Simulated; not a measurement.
Entries from a set of simulations; values are calculated unless marked as measured.

```
Simulated STM of Cu(100)-p(2x2)-Pb, hollow site
1.0
     5.10531    0.00000    0.00000
     0.00000    5.10531    0.00000
     0.00000    0.00000   24.60121
Cu Pb
16 1
Direct
  0.25000 0.25000 0.34551
  0.25000 0.75000 0.34551
  0.75000 0.25000 0.34551
  0.75000 0.75000 0.34551
  0.00000 0.00000 0.41888
  0.00000 0.50000 0.41888
  0.50000 0.00000 0.41888
  0.50000 0.50000 0.41888
  0.25000 0.25000 0.49304
  0.25000 0.75000 0.49339
  0.75000 0.25000 0.49339
  0.75000 0.75000 0.49297
  0.99649 0.99649 0.56698
  0.99649 0.50351 0.56698
  0.50351 0.99649 0.56698
  0.50351 0.50351 0.56698
  0.25000 0.25000 0.65053
# method: plane-wave DFT, PBE, built-in PAW; Tersoff-Hamann images (and 1 further level or step)
# program: unnamed code
# settings of one run: cutoff 420 eV, 12×12×1 k-mesh, Fermi-Dirac occupations, smearing width 0.05 eV, surface Cu(100)-p(2x2)-Pb, hollow site, biases (-0.1, -0.5, -1, 0.1, 0.5, 1) V, heights (3.5) Å
# cost: 4 runs, 12 min in all on 4 threads of Arm Neoverse V1, shared host (the runs of this entry)
# notes: The program’s warnings: published levels not confirmed and xc potential rough in thin density. Windows of 0.1 eV or less hold few states of the mesh, so their images are sensitive to sampling. The in-plane cell was held at the value typed in, not relaxed. Spin-orbit coupling is left out, which matters for the bands of elements this heavy.
# work function: 3.92 eV
# filled states, sample bias -0.1 V, setpoint the mean density at 3.5 Å: corrugation 1.5 Å, highest over Pb
# filled states, sample bias -0.5 V, setpoint the mean density at 3.5 Å: corrugation 1.3 Å, highest over Pb
# filled states, sample bias -1 V, setpoint the mean density at 3.5 Å: corrugation 1.2 Å, highest over Pb
# empty states, sample bias +0.1 V, setpoint the mean density at 3.5 Å: corrugation 0.61 Å, highest over Pb
# empty states, sample bias +0.5 V, setpoint the mean density at 3.5 Å: corrugation 1.1 Å, highest over Pb
# empty states, sample bias +1 V, setpoint the mean density at 3.5 Å: corrugation 1.1 Å, highest over Pb
```

[Logs are printed without paths, hosts, clocks, repeated set-up lines and the standing remarks that a program may print on its own settings, such as how far it seeks lower states.]

[Hosts, paths, dates, database ids (printed as entryN), source tags and the programs' standing remarks are cut or masked in the printed files.]
